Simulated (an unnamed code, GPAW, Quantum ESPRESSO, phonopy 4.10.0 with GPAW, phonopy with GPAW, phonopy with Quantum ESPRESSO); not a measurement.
# AlBiTe3 (Pm-3m): converging finite-displacement phonons, part 2 of 3

Which setting is enough for the force constants of AlBiTe3 (Pm-3m)?

Quantum ESPRESSO 7.5; DFT LDA, scalar-relativistic, plane waves, JTH PAW pseudopotentials (first level; the others are named where they enter).

So far, highest optical zone-centre mode (no LO-TO term) (cm⁻¹): step 5 (force constants by phonopy, Quantum ESPRESSO LDA (own cell)) 308.

The structure was built from a prototype and need not be the compound's stable phase.

### Step 7. Force constants by phonopy, k mesh 11×11×11

Level of this step: DFT LDA, scalar-relativistic, numerical atomic orbitals (sz(dzp)), GPAW PAW setups (phonopy 4.10.0 with GPAW).

File phonons.py:

```python
import numpy as np
import phonopy

ph = phonopy.load('phonopy_disp.yaml', produce_fc=False, is_nac=False)
f = np.load('forces.npy')
ph.forces = f - f.mean(axis=1, keepdims=True)
ph.produce_force_constants()
ph.symmetrize_force_constants()
ph.run_qpoints([[0, 0, 0]])
print('THz', np.round(ph.qpoints.frequencies[0], 3))
ph.set_irreps([0, 0, 0], degeneracy_tolerance=0.05)
ph.show_irreps()
```

On the command line:

```console
$ python phonons.py
```

Log:

```text
THz [-2.332 -2.332 -2.332 -1.765 -1.765 -1.765 -0.558 -0.558 -0.558 -0.
  0.     0.    11.512 11.512 11.512]

-------------------------------
  Irreducible representations
-------------------------------
q-point: [0. 0. 0.]
Point group: m-3m
Point group at q-point: m-3m

Original rotation matrices:

     1         2         3         4         5         6
 --------  --------  --------  --------  --------  --------
  1  0  0  -1  0  0   0 -1  0   0  1  0  -1  0  0   1  0  0
  0  1  0   0 -1  0   1  0  0  -1  0  0   0 -1  0   0  1  0
  0  0  1   0  0 -1   0  0  1   0  0 -1   0  0  1   0  0 -1

     7         8         9        10        11        12
 --------  --------  --------  --------  --------  --------
[...]
13        14        15        16        17        18
 --------  --------  --------  --------  --------  --------
[...]
37        38        39        40        41        42
[...]
43        44        45        46        47        48
[...]
Transformation matrix:

 1.000  0.000  0.000
 0.000  1.000  0.000
[...]
C2        sgd       C3        S6        C4        S4
[...]
C3        S6        C2        sgd       C3        S6
[...]
C4        S4        C3        S6        C4        S4
[...]
C3        S6        C2        sgd       C3        S6
 --------  --------  --------  --------  --------  --------
[...]
C2        sgd       C3        S6        C4        S4
 --------  --------  --------  --------  --------  --------
[...]
0  0 -1   0  0  1   0  0 -1   0  0  1   0  0 -1   0  0  1
  0 -1  0   0  1  0  -1  0  0   1  0  0   0  1  0   0 -1  0

Character table:

  1 (  -2.332): T1u
    ( 3,   0.0) ( 3, 180.0) ( 1,   0.0) ( 1, 180.0) ( 1, 180.0) ( 1,   0.0)
    ( 1,   0.0) ( 1, 180.0) ( 1, 180.0) ( 1,   0.0) ( 1, 180.0) ( 1,   0.0)
    ( 1, 180.0) ( 1,   0.0) ( 1, 180.0) ( 1,   0.0) ( 0,   0.0) ( 0,   0.0)
[...]
4 (  -1.765): T2u
[...]
7 (  -0.558): T1u
[...]
10 (  -0.000): T1u
[...]
13 (  11.512): T1u
[...]
( 0,   0.0) ( 0,   0.0) ( 1, 180.0) ( 1,   0.0) ( 0,   0.0) ( 0,   0.0)
    ( 1, 180.0) ( 1,   0.0) ( 0,   0.0) ( 0,   0.0) ( 1,   0.0) ( 1, 180.0)
```

The highest optical mode goes from 308 cm⁻¹ in the first run to 384 cm⁻¹ in the same cell.

### Step 8. Side by side: Quantum ESPRESSO LDA JTH PAW 40 (own cell) and GPAW LDA sz(dzp), k 11x11x11

Both runs label their modes, so like is set beside like.

Numbers from this step:

```
root-mean-square difference : 41.25 cm⁻¹
largest difference          : 75.75 cm⁻¹
```

Optical modes, paired by symmetry label. Frequencies side by side, by row:

```csv
q (reciprocal lattice),mode,Quantum ESPRESSO LDA JTH PAW 40 (own cell) (cm⁻¹),"GPAW LDA sz(dzp), k 11x11x11 (cm⁻¹)"
0 0 0,1,-72.73,-77.79
0 0 0,2,-72.73,-77.79
0 0 0,3,-72.73,-77.79
0 0 0,4,-56.18,-58.88
0 0 0,5,-56.18,-58.88
0 0 0,6,-56.18,-58.88
0 0 0,10,13.54,-18.62
0 0 0,11,13.54,-18.62
0 0 0,12,13.54,-18.62
0 0 0,13,308.2,384
0 0 0,14,308.2,384
0 0 0,15,308.2,384
```

The largest difference on the solved modes is 75.8 cm⁻¹, 25 % of the first level's highest frequency, on a mode that goes from 308 to 384 cm⁻¹.

### Step 9. Forces on displaced atoms, k mesh 3×3×3

File forces.py:

```python
import os
import numpy as np
from ase.io import read, write
from gpaw import GPAW, FermiDirac
from glob import glob
from ase.parallel import parprint, world

def calculator(label):
    return GPAW(mode='lcao', basis='sz(dzp)', h=0.14, xc='LDA', kpts={'size': (3, 3, 3), 'gamma': True},
                occupations=FermiDirac(0.1), convergence={'density': 1e-7}, maxiter=200, txt=label + '.txt')

forces = []
for name in sorted(glob('POSCAR-*')):
    atoms = read(name, format='vasp')
    atoms.calc = calculator(name.replace('POSCAR', 'disp'))
    forces.append(atoms.get_forces())
    parprint(name, 'energy', round(atoms.get_potential_energy(), 6), 'eV  largest force', round(float(abs(forces[-1]).max()), 5), 'eV/A', flush=True)
if world.rank == 0:
    np.save('forces.npy', np.array(forces))
```

File POSCAR:

```
Bi Al Te
 1.0000000000000000
     5.2160077999999999    0.0000000000000000    0.0000000000000000
     0.0000000000000000    5.2160077999999999    0.0000000000000000
     0.0000000000000000    0.0000000000000000    5.2160077999999999
 Bi  Al  Te 
   1   1   3
Direct
  0.0000000000000000  0.0000000000000000  0.0000000000000000
  0.5000000000000000  0.5000000000000000  0.5000000000000000
  0.5000000000000000  0.5000000000000000  0.0000000000000000
  0.5000000000000000  0.0000000000000000  0.5000000000000000
  0.0000000000000000  0.5000000000000000  0.5000000000000000
```

File displace.py:

```python
import phonopy
from phonopy.interface.calculator import read_crystal_structure, write_supercells_with_displacements

cell, info = read_crystal_structure('POSCAR', interface_mode='vasp')
ph = phonopy.Phonopy(cell, supercell_matrix=[1, 1, 1], primitive_matrix='P')
ph.generate_displacements(distance=0.02)
write_supercells_with_displacements('vasp', ph.supercell, ph.supercells_with_displacements)
ph.save('phonopy_disp.yaml')
print(len(ph.supercells_with_displacements), 'displaced supercells of', len(ph.supercell), 'atoms')
```

On the command line:

```console
$ python displace.py
$ mpirun -n 4 gpaw python forces.py
```

Log:

```text
POSCAR-001 energy -14.746134 eV  largest force 0.08846 eV/A
POSCAR-002 energy -14.742811 eV  largest force 0.27219 eV/A
POSCAR-003 energy -14.744046 eV  largest force 0.24373 eV/A
```

The largest force components lie between 0.088 and 0.27 eV/Å.

### Step 10. From forces to phonons, k mesh 3×3×3

phonons.py is that of step 7.

On the command line:

```console
$ python phonons.py
```

Log:

```text
THz [-3.876 -3.876 -3.876 -3.561 -3.561 -3.561 -0.449 -0.449 -0.449 -0.
  0.     0.    11.376 11.376 11.376]

-------------------------------
  Irreducible representations
-------------------------------
q-point: [0. 0. 0.]
Point group: m-3m
Point group at q-point: m-3m

Original rotation matrices:

     1         2         3         4         5         6
 --------  --------  --------  --------  --------  --------
  1  0  0  -1  0  0   0 -1  0   0  1  0  -1  0  0   1  0  0
  0  1  0   0 -1  0   1  0  0  -1  0  0   0 -1  0   0  1  0
  0  0  1   0  0 -1   0  0  1   0  0 -1   0  0  1   0  0 -1

     7         8         9        10        11        12
 --------  --------  --------  --------  --------  --------
[...]
13        14        15        16        17        18
 --------  --------  --------  --------  --------  --------
[...]
37        38        39        40        41        42
[...]
43        44        45        46        47        48
[...]
Transformation matrix:

 1.000  0.000  0.000
 0.000  1.000  0.000
[...]
C2        sgd       C3        S6        C4        S4
[...]
C3        S6        C2        sgd       C3        S6
[...]
C4        S4        C3        S6        C4        S4
[...]
C3        S6        C2        sgd       C3        S6
 --------  --------  --------  --------  --------  --------
[...]
C2        sgd       C3        S6        C4        S4
 --------  --------  --------  --------  --------  --------
[...]
0  0 -1   0  0  1   0  0 -1   0  0  1   0  0 -1   0  0  1
  0 -1  0   0  1  0  -1  0  0   1  0  0   0  1  0   0 -1  0

Character table:

  1 (  -3.876): T2u
    ( 3,   0.0) ( 3, 180.0) ( 1, 180.0) ( 1,   0.0) ( 1, 180.0) ( 1,   0.0)
    ( 1, 180.0) ( 1,   0.0) ( 1, 180.0) ( 1,   0.0) ( 1,   0.0) ( 1, 180.0)
    ( 1, 180.0) ( 1,   0.0) ( 1,   0.0) ( 1, 180.0) ( 0,   0.0) ( 0,   0.0)
[...]
4 (  -3.561): T1u
[...]
7 (  -0.449): T1u
[...]
10 (  -0.000): T1u
[...]
13 (  11.376): T1u
[...]
( 0,   0.0) ( 0,   0.0) ( 1, 180.0) ( 1,   0.0) ( 0,   0.0) ( 0,   0.0)
    ( 1, 180.0) ( 1,   0.0) ( 0,   0.0) ( 0,   0.0) ( 1,   0.0) ( 1, 180.0)
```

The highest optical mode goes from 308 cm⁻¹ in the first run to 379 cm⁻¹ in the same cell.

### Step 11. The two compared: Quantum ESPRESSO LDA JTH PAW 40 (own cell) and GPAW LDA sz(dzp), k 3x3x3

Numbers from this step:

```yaml
root_mean_square_difference: 57.78 cm⁻¹
largest_difference: 73.12 cm⁻¹
```

Optical modes, paired by symmetry label. Frequencies side by side, by row:

```csv
q (reciprocal lattice),mode,Quantum ESPRESSO LDA JTH PAW 40 (own cell) (cm⁻¹),"GPAW LDA sz(dzp), k 3x3x3 (cm⁻¹)"
0 0 0,1,-72.73,-118.8
0 0 0,2,-72.73,-118.8
0 0 0,3,-72.73,-118.8
0 0 0,4,-56.18,-129.3
0 0 0,5,-56.18,-129.3
0 0 0,6,-56.18,-129.3
0 0 0,10,13.54,-14.97
0 0 0,11,13.54,-14.97
0 0 0,12,13.54,-14.97
0 0 0,13,308.2,379.5
0 0 0,14,308.2,379.5
0 0 0,15,308.2,379.5
```

The largest difference on the solved modes is 73.1 cm⁻¹, 24 % of the first level's highest frequency, on a mode that goes from 56i to 129i cm⁻¹.

### Step 12. Forces on displaced atoms, k mesh 4×4×4

forces.py, as its differences from that of step 9:

```diff
@@ -8,3 +8,3 @@
 def calculator(label):
-    return GPAW(mode='lcao', basis='sz(dzp)', h=0.14, xc='LDA', kpts={'size': (3, 3, 3), 'gamma': True},
+    return GPAW(mode='lcao', basis='sz(dzp)', h=0.14, xc='LDA', kpts={'size': (4, 4, 4), 'gamma': True},
                 occupations=FermiDirac(0.1), convergence={'density': 1e-7}, maxiter=200, txt=label + '.txt')
```

POSCAR is that of step 9.

displace.py is that of step 9.

On the command line:

```console
$ python displace.py
$ mpirun -n 4 gpaw python forces.py
```

Log:

```text
POSCAR-001 energy -15.220224 eV  largest force 0.04781 eV/A
POSCAR-002 energy -15.217648 eV  largest force 0.28111 eV/A
POSCAR-003 energy -15.217934 eV  largest force 0.26909 eV/A
```

The largest force components lie between 0.048 and 0.28 eV/Å.

### Step 13. From forces to phonons, k mesh 4×4×4

phonons.py is that of step 10.

On the command line:

```console
$ python phonons.py
```

Log:

```text
THz [-2.539 -2.539 -2.539 -1.771 -1.771 -1.771 -0.64  -0.64  -0.64  -0.
  0.     0.    11.45  11.45  11.45 ]

-------------------------------
  Irreducible representations
-------------------------------
q-point: [0. 0. 0.]
Point group: m-3m
Point group at q-point: m-3m

Original rotation matrices:

     1         2         3         4         5         6
 --------  --------  --------  --------  --------  --------
  1  0  0  -1  0  0   0 -1  0   0  1  0  -1  0  0   1  0  0
  0  1  0   0 -1  0   1  0  0  -1  0  0   0 -1  0   0  1  0
  0  0  1   0  0 -1   0  0  1   0  0 -1   0  0  1   0  0 -1

     7         8         9        10        11        12
 --------  --------  --------  --------  --------  --------
[...]
13        14        15        16        17        18
 --------  --------  --------  --------  --------  --------
[...]
37        38        39        40        41        42
[...]
43        44        45        46        47        48
[...]
Transformation matrix:

 1.000  0.000  0.000
 0.000  1.000  0.000
[...]
C2        sgd       C3        S6        C4        S4
[...]
C3        S6        C2        sgd       C3        S6
[...]
C4        S4        C3        S6        C4        S4
[...]
C3        S6        C2        sgd       C3        S6
 --------  --------  --------  --------  --------  --------
[...]
C2        sgd       C3        S6        C4        S4
 --------  --------  --------  --------  --------  --------
[...]
0  0 -1   0  0  1   0  0 -1   0  0  1   0  0 -1   0  0  1
  0 -1  0   0  1  0  -1  0  0   1  0  0   0  1  0   0 -1  0

Character table:

  1 (  -2.539): T1u
    ( 3,   0.0) ( 3, 180.0) ( 1,   0.0) ( 1, 180.0) ( 1, 180.0) ( 1,   0.0)
    ( 1,   0.0) ( 1, 180.0) ( 1, 180.0) ( 1,   0.0) ( 1, 180.0) ( 1,   0.0)
    ( 1, 180.0) ( 1,   0.0) ( 1, 180.0) ( 1,   0.0) ( 0,   0.0) ( 0,   0.0)
[...]
4 (  -1.771): T2u
[...]
7 (  -0.640): T1u
[...]
10 (  -0.000): T1u
[...]
13 (  11.450): T1u
[...]
( 0,   0.0) ( 0,   0.0) ( 1, 180.0) ( 1,   0.0) ( 0,   0.0) ( 0,   0.0)
    ( 1, 180.0) ( 1,   0.0) ( 0,   0.0) ( 0,   0.0) ( 1,   0.0) ( 1, 180.0)
```

The highest optical mode goes from 308 cm⁻¹ in the first run to 382 cm⁻¹ in the same cell.

### Step 14. Side by side: Quantum ESPRESSO LDA JTH PAW 40 (own cell) and GPAW LDA sz(dzp), k 4x4x4

Worked out from the results:

```
root-mean-square difference : 41.23 cm⁻¹
largest difference          : 73.69 cm⁻¹
```

Optical modes, paired by symmetry label. Frequencies side by side, by row:

```csv
q (reciprocal lattice),mode,Quantum ESPRESSO LDA JTH PAW 40 (own cell) (cm⁻¹),"GPAW LDA sz(dzp), k 4x4x4 (cm⁻¹)"
0 0 0,1,-72.73,-84.71
0 0 0,2,-72.73,-84.71
0 0 0,3,-72.73,-84.71
0 0 0,4,-56.18,-59.09
0 0 0,5,-56.18,-59.09
0 0 0,6,-56.18,-59.09
0 0 0,10,13.54,-21.34
0 0 0,11,13.54,-21.34
0 0 0,12,13.54,-21.34
0 0 0,13,308.2,381.9
0 0 0,14,308.2,381.9
0 0 0,15,308.2,381.9
```

The largest difference on the solved modes is 73.7 cm⁻¹, 24 % of the first level's highest frequency, on a mode that goes from 308 to 382 cm⁻¹.

### Step 15. Displaced cells, k mesh 6×6×6

forces.py, as its differences from that of step 12:

```diff
@@ -8,3 +8,3 @@
 def calculator(label):
-    return GPAW(mode='lcao', basis='sz(dzp)', h=0.14, xc='LDA', kpts={'size': (4, 4, 4), 'gamma': True},
+    return GPAW(mode='lcao', basis='sz(dzp)', h=0.14, xc='LDA', kpts={'size': (6, 6, 6), 'gamma': True},
                 occupations=FermiDirac(0.1), convergence={'density': 1e-7}, maxiter=200, txt=label + '.txt')
```

POSCAR is that of step 12.

displace.py is that of step 12.

On the command line:

```console
$ python displace.py
$ mpirun -n 4 gpaw python forces.py
```

Log:

```text
POSCAR-001 energy -15.197776 eV  largest force 0.0367 eV/A
POSCAR-002 energy -15.195275 eV  largest force 0.28289 eV/A
POSCAR-003 energy -15.195693 eV  largest force 0.26541 eV/A
```

The largest force components lie between 0.037 and 0.28 eV/Å.

### Step 16. From forces to phonons, k mesh 6×6×6

phonons.py is that of step 13.

On the command line:

```console
$ python phonons.py
```

Log:

```text
THz [-2.332 -2.332 -2.332 -2.042 -2.042 -2.042 -0.593 -0.593 -0.593 -0.
  0.     0.    11.517 11.517 11.517]

-------------------------------
  Irreducible representations
-------------------------------
q-point: [0. 0. 0.]
Point group: m-3m
Point group at q-point: m-3m

Original rotation matrices:

     1         2         3         4         5         6
 --------  --------  --------  --------  --------  --------
  1  0  0  -1  0  0   0 -1  0   0  1  0  -1  0  0   1  0  0
  0  1  0   0 -1  0   1  0  0  -1  0  0   0 -1  0   0  1  0
  0  0  1   0  0 -1   0  0  1   0  0 -1   0  0  1   0  0 -1

     7         8         9        10        11        12
 --------  --------  --------  --------  --------  --------
[...]
13        14        15        16        17        18
 --------  --------  --------  --------  --------  --------
[...]
37        38        39        40        41        42
[...]
43        44        45        46        47        48
[...]
Transformation matrix:

 1.000  0.000  0.000
 0.000  1.000  0.000
[...]
C2        sgd       C3        S6        C4        S4
[...]
C3        S6        C2        sgd       C3        S6
[...]
C4        S4        C3        S6        C4        S4
[...]
C3        S6        C2        sgd       C3        S6
 --------  --------  --------  --------  --------  --------
[...]
C2        sgd       C3        S6        C4        S4
 --------  --------  --------  --------  --------  --------
[...]
0  0 -1   0  0  1   0  0 -1   0  0  1   0  0 -1   0  0  1
  0 -1  0   0  1  0  -1  0  0   1  0  0   0  1  0   0 -1  0

Character table:

  1 (  -2.332): T1u
    ( 3,   0.0) ( 3, 180.0) ( 1,   0.0) ( 1, 180.0) ( 1, 180.0) ( 1,   0.0)
    ( 1,   0.0) ( 1, 180.0) ( 1, 180.0) ( 1,   0.0) ( 1, 180.0) ( 1,   0.0)
    ( 1, 180.0) ( 1,   0.0) ( 1, 180.0) ( 1,   0.0) ( 0,   0.0) ( 0,   0.0)
[...]
4 (  -2.042): T2u
[...]
7 (  -0.593): T1u
[...]
10 (  -0.000): T1u
[...]
13 (  11.517): T1u
[...]
( 0,   0.0) ( 0,   0.0) ( 1, 180.0) ( 1,   0.0) ( 0,   0.0) ( 0,   0.0)
    ( 1, 180.0) ( 1,   0.0) ( 0,   0.0) ( 0,   0.0) ( 1,   0.0) ( 1, 180.0)
```

The highest optical mode goes from 308 cm⁻¹ in the first run to 384 cm⁻¹ in the same cell.

### Step 17. Side by side: Quantum ESPRESSO LDA JTH PAW 40 (own cell) and GPAW LDA sz(dzp), k 6x6x6

Worked out from the results:

```yaml
root_mean_square_difference: 41.95 cm⁻¹
largest_difference: 75.91 cm⁻¹
```

Optical modes, paired by symmetry label. Frequencies side by side, by row:

```csv
q (reciprocal lattice),mode,Quantum ESPRESSO LDA JTH PAW 40 (own cell) (cm⁻¹),"GPAW LDA sz(dzp), k 6x6x6 (cm⁻¹)"
0 0 0,1,-72.73,-77.78
0 0 0,2,-72.73,-77.78
0 0 0,3,-72.73,-77.78
0 0 0,4,-56.18,-68.13
0 0 0,5,-56.18,-68.13
0 0 0,6,-56.18,-68.13
0 0 0,10,13.54,-19.77
0 0 0,11,13.54,-19.77
0 0 0,12,13.54,-19.77
0 0 0,13,308.2,384.2
0 0 0,14,308.2,384.2
0 0 0,15,308.2,384.2
```

The largest difference on the solved modes is 75.9 cm⁻¹, 25 % of the first level's highest frequency, on a mode that goes from 308 to 384 cm⁻¹.

(Part 2 of 3 ends here.)

[Host names and launcher messages were left out of these logs when they were recorded.]

[Logs are printed without paths, hosts, clocks, repeated set-up lines and the standing remarks that a program may print on its own settings, such as how far it seeks lower states.]

[Hosts, paths, dates, database ids (printed as entryN), source tags and the programs' standing remarks are cut or masked in the printed files.]
